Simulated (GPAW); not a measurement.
# Work function of 2H-TiBr2 monolayer at several levels, part 2 of 2

Aim: the work function of both faces of 2H-TiBr2 monolayer, and its spread over functionals and bases. Where a layer proves gapped, the work function hangs on where the smearing puts the Fermi level, and the band edges take its place.

GPAW 26.7.0; GPAW, PAW setups; layer in a repeated cell with vacuum, relaxation of atoms and in-plane cell (the session's first sound run).

So far, upper work function (eV): step 3 (the slab's potential, PBE, GPAW) 3.54; step 5 (self-consistent run: xc = "vdW-DF2", GPAW, PAW setups, GPAW) 4.03; step 6 (self-consistent run: xc = "LDA") 3.80; step 7 (OptPBE vdW: xc = "optPBE-vdW", GPAW, PAW setups, GPAW) 3.83; step 8 (self-consistent run: xc = "RPBE") 3.44.

**9. Real-space grid: mode = "fd"**

A real-space grid is a second complete basis, so it checks the plane-wave result.

Input file run.py:

```python
import json
import numpy as np
from ase import Atoms
from gpaw import GPAW

slab = Atoms(
    ['Br', 'Ti', 'Br'],
    positions=[
        [0.00000, 2.00138, 9.00000],
        [0.00000, 0.00000, 10.69541],
        [0.00000, 2.00138, 12.39083]],
    cell=[[3.46648, -0.0, 0.0], [-1.73324, 3.00206, 0.0], [0.0, 0.0, 21.3908]],
    pbc=[True, True, False])

slab.calc = GPAW(mode='fd', h=0.18, xc='PBE', kpts={'size': (9, 9, 1), 'gamma': True},
                 occupations={'name': 'fermi-dirac', 'width': 0.05}, nbands='160%',
                 convergence={'density': 1e-05}, maxiter=200,
                 poissonsolver={'dipolelayer': 'xy'},
                 symmetry={'tolerance': 1e-3}, txt='slab.txt')
result = {}
energy = slab.get_potential_energy()
fermi = slab.calc.get_fermi_level()
v = slab.calc.get_electrostatic_potential().mean((0, 1)) - fermi
n = slab.calc.get_pseudo_density().mean((0, 1))
L = slab.cell[2, 2]
z = np.arange(len(v)) * L / len(v)
low, high = slab.positions[:, 2].min(), slab.positions[:, 2].max()
below, above = np.interp([low - 6.8, high + 6.8], z, v)
slopes = [np.interp(x, z, np.gradient(v, z)) for x in (low - 6.8, high + 6.8)]
eps = np.array([[slab.calc.get_eigenvalues(k, s) for k in range(len(slab.calc.get_ibz_k_points()))]
                for s in range(slab.calc.get_number_of_spins())]) - fermi
top, bottom = eps[eps < 0].max(), eps[eps > 0].min()
dipole = slab.get_dipole_moment()[2]
print(f'energy {energy:.4f} eV, Fermi level {fermi:.4f} eV, dipole {dipole:.5f} e A')
print(f'potential 6.8 A off the faces, from the Fermi level: lower {below:.4f} eV, upper {above:.4f} eV')
print(f'slope of the potential there: lower {slopes[0]:.5f}, upper {slopes[1]:.5f} eV/A')
print(f'nearest levels on the mesh: {top:.4f} and {bottom:.4f} eV')
print('magnetic moment', round(slab.get_magnetic_moment(), 3))
result.update(energy=energy, fermi=fermi, dipole=dipole, below=below, above=above, slopes=slopes, edges=[top, bottom],
              z=z.tolist(), v=v.tolist(), n=n.tolist(), positions=slab.positions.tolist(),
              forces=slab.get_forces(apply_constraint=False).tolist(), moments=slab.get_magnetic_moments().tolist())
json.dump(result, open('result.json', 'w'))
```

The run is started by

```console
OMP_NUM_THREADS=1 OPENBLAS_NUM_THREADS=1 python run.py
```

It took 51 s on 1 thread of Intel Xeon Platinum 8375C at 2.90GHz (Ice Lake), shared host; peak memory 0.38 GiB.

Numbers from this step:

* dipole along the normal: 3.02e-4 e·Å
* levels nearest the Fermi level on the mesh: -0.3555, 0.4383 eV from the Fermi level
* upper work function: 3.547 eV
* lower work function: 3.552 eV
* upper ionisation energy: 3.903 eV

The electrostatic potential energy of an electron (without an applied field's), less the Fermi level, planar mean by z:

```
z (Å)  electrostatic potential energy of an electron (without an applied field's), less the Fermi level, planar mean (eV)
    0                                                                                                                3.55
    1                                                                                                                3.55
    2                                                                                                                3.55
    3                                                                                                                3.55
    4                                                                                                                3.55
    5                                                                                                                3.55
    6                                                                                                                3.55
    7                                                                                                                3.46
    8                                                                                                                1.36
    9                                                                                                               -17.0
   10                                                                                                               -5.07
   11                                                                                                               -11.1
   12                                                                                                               -10.4
   13                                                                                                               -3.74
   14                                                                                                                3.24
   15                                                                                                                3.53
   16                                                                                                                3.55
   17                                                                                                                3.55
   18                                                                                                                3.55
   19                                                                                                                3.55
   20                                                                                                                3.55
   21                                                                                                                3.55
```

The highest filled level lies 0.355 eV under the Fermi level, so the ionisation energy from the upper face is 3.547 + 0.355 = 3.903 eV, against 3.895 eV in the base run.

**10. Atomic orbitals: mode = "lcao"**

Atom-centred orbitals end a few angstrom from the surface, which tests how much the density's tail matters.

Changes to run.py since step 9:

```diff
@@ -14,4 +14,4 @@
 
-slab.calc = GPAW(mode='fd', h=0.18, xc='PBE', kpts={'size': (9, 9, 1), 'gamma': True},
-                 occupations={'name': 'fermi-dirac', 'width': 0.05}, nbands='160%',
+slab.calc = GPAW(mode='lcao', basis='dzp', h=0.18, xc='PBE', kpts={'size': (9, 9, 1), 'gamma': True},
+                 occupations={'name': 'fermi-dirac', 'width': 0.05}, nbands='120%',
                  convergence={'density': 1e-05}, maxiter=200,
```

The job ended after 50 s (1 thread; peak memory 0.25 GiB).

Numbers from this step:

```
dipole along the normal                    : 3.01e-4 e·Å
levels nearest the Fermi level on the mesh : -0.3687, 0.4528 eV from the Fermi level
upper work function                        : 3.414 eV
lower work function                        : 3.420 eV
upper ionisation energy                    : 3.783 eV
```

Table of electrostatic potential energy of an electron (without an applied field's), less the Fermi level, planar mean by z:

```
z (Å)  electrostatic potential energy of an electron (without an applied field's), less the Fermi level, planar mean (eV)
    0                                                                                                                3.42
    1                                                                                                                3.42
    2                                                                                                                3.42
    3                                                                                                                3.42
    4                                                                                                                3.42
    5                                                                                                                3.42
    6                                                                                                                3.42
    7                                                                                                                3.37
    8                                                                                                                1.33
    9                                                                                                               -17.1
   10                                                                                                               -5.24
   11                                                                                                               -11.2
   12                                                                                                               -10.6
   13                                                                                                               -3.78
   14                                                                                                                3.18
   15                                                                                                                3.41
   16                                                                                                                3.41
   17                                                                                                                3.41
   18                                                                                                                3.41
   19                                                                                                                3.41
   20                                                                                                                3.41
   21                                                                                                                3.41
```

The highest filled level lies 0.369 eV under the Fermi level, so the ionisation energy from the upper face is 3.414 + 0.369 = 3.783 eV, against 3.895 eV in the base run.

**11. The ladder**

Times are for 1 thread of Intel Xeon Platinum 8375C at 2.90GHz (Ice Lake), shared host. The runs compared:

```
no.         run  upper ionisation energy (eV)  time  memory (GiB)
  1          pw                         3.895  13 s          0.19
  2      revPBE                         3.793  14 s          0.19
  3     vdW DF2                         4.370  24 s          0.32
  4         LDA                         4.151  12 s          0.18
  5  optPBE vdW                         4.176  24 s          0.32
  6        RPBE                         3.796  14 s          0.19
  7          fd                         3.903  51 s          0.38
  8        lcao                         3.783  50 s          0.25
```

**12. Side by side**

Results and costs are gathered.

This step: comparison of work functions, dipole and cost (GPAW 26.7.0).

Ladder, by row:

| step | code | work function, upper (eV) | work function, lower (eV) | dipole (e Å) | wall time (s) | peak memory (GiB) | threads |
| --- | --- | --- | --- | --- | --- | --- | --- |
| pw | GPAW | 3.54 | 3.545 | 2.70e-4 | 13.28 | 0.19 | 1 |
| revPBE | GPAW | 3.436 | 3.441 | 2.70e-4 | 14.2 | 0.19 | 1 |
| vdW-DF2 | GPAW | 4.033 | 4.039 | 2.70e-4 | 23.5 | 0.32 | 1 |
| LDA | GPAW | 3.802 | 3.807 | 2.69e-4 | 12.22 | 0.18 | 1 |
| optPBE-vdW | GPAW | 3.83 | 3.836 | 2.70e-4 | 23.98 | 0.32 | 1 |
| RPBE | GPAW | 3.441 | 3.446 | 2.70e-4 | 13.92 | 0.19 | 1 |
| fd | GPAW | 3.547 | 3.552 | 3.02e-4 | 51.34 | 0.38 | 1 |
| lcao | GPAW | 3.414 | 3.42 | 3.01e-4 | 50.09 | 0.25 | 1 |

**13. A changed run**

One more run, with changed settings.

This step: GPAW, PAW setups; slab in vacuum (GPAW 26.7.0).

Changes to run.py since step 10:

```diff
@@ -3,3 +3,4 @@
 from ase import Atoms
-from gpaw import GPAW
+from gpaw import GPAW, PW
+from gpaw.external import ConstantElectricField
 
@@ -12,8 +13,8 @@
     cell=[[3.46648, -0.0, 0.0], [-1.73324, 3.00206, 0.0], [0.0, 0.0, 21.3908]],
-    pbc=[True, True, False])
+    pbc=[True, True, True])
 
-slab.calc = GPAW(mode='lcao', basis='dzp', h=0.18, xc='PBE', kpts={'size': (9, 9, 1), 'gamma': True},
-                 occupations={'name': 'fermi-dirac', 'width': 0.05}, nbands='120%',
-                 convergence={'density': 1e-05}, maxiter=200,
-                 poissonsolver={'dipolelayer': 'xy'},
+slab.calc = GPAW(mode=PW(400), xc='PBE', kpts={'size': (9, 9, 1), 'gamma': True},
+                 occupations={'name': 'fermi-dirac', 'width': 0.05}, nbands='160%',
+                 convergence={'density': 1e-05}, maxiter=75,
+                 external=ConstantElectricField(0.1, [0, 0, 1]),
                  symmetry={'tolerance': 1e-3}, txt='slab.txt')
```

It took 40 s on 1 thread; peak memory 0.27 GiB.

The run finished. A setting was moved off its sound value on purpose, so it serves as a test and not as the result.

The fault put into the input: a field without a dipole layer in a repeating cell (field = 0.1, dipole = false and pbc_z = true).

Side by side:

```
                     quantity  this run  sound run  difference
dipole along the normal (e·Å)  0.039317   2.699e-4      0.0390
```

One result that differs is the dipole along the normal, 0.0393 e·Å against 2.7e-4 e·Å.

**14. Summary of results**

| Property | Result |
| --- | --- |
| work function, upper and lower face (Fermi level placed in the gap by the smearing) | 3.540 and 3.545 eV |
| ionisation energy from the upper face (highest filled level on the mesh) | 3.89 eV |
| electron affinity from the upper face (lowest empty Kohn-Sham level on the mesh) | 3.10 eV |
| dipole along the normal | 2.7e-4 e Å |

With plane waves and PBE the ionisation energy from the upper face is 3.89 eV and the Kohn-Sham electron affinity 3.10 eV. The levels nearest the Fermi level on the mesh lie 0.792 eV apart, so the slab is gapped there: the smearing puts the Fermi level inside the gap, and from either face the ionisation energy is the work function plus 0.35 eV. Both are Kohn-Sham levels on the mesh, and semilocal gaps are too small, so the affinity tends to come out too large and the ionisation energy too small. Work functions of a gapped slab move with the place of the Fermi level in the gap; over the runs without a planted fault the highest filled level on the mesh lies 3.78 (lcao) to 4.37 eV (vdW-DF2) under the upper vacuum level. The starting lattice was a guess from atomic radii; the relaxation moved it by -4 %. The small printed dipole stands for a step of -4.7 meV from the lower to the upper face, and the probes find -5.3 meV; values this small are near the numerical noise of both. The layer's cell and atoms come from the relaxation; spin-orbit coupling and temperature are left out.

[Logs are printed without paths, hosts, clocks, repeated set-up lines and the standing remarks that a program may print on its own settings, such as how far it seeks lower states.]

[Hosts, paths, dates, database ids (printed as entryN), source tags and the programs' standing remarks are cut or masked in the printed files.]
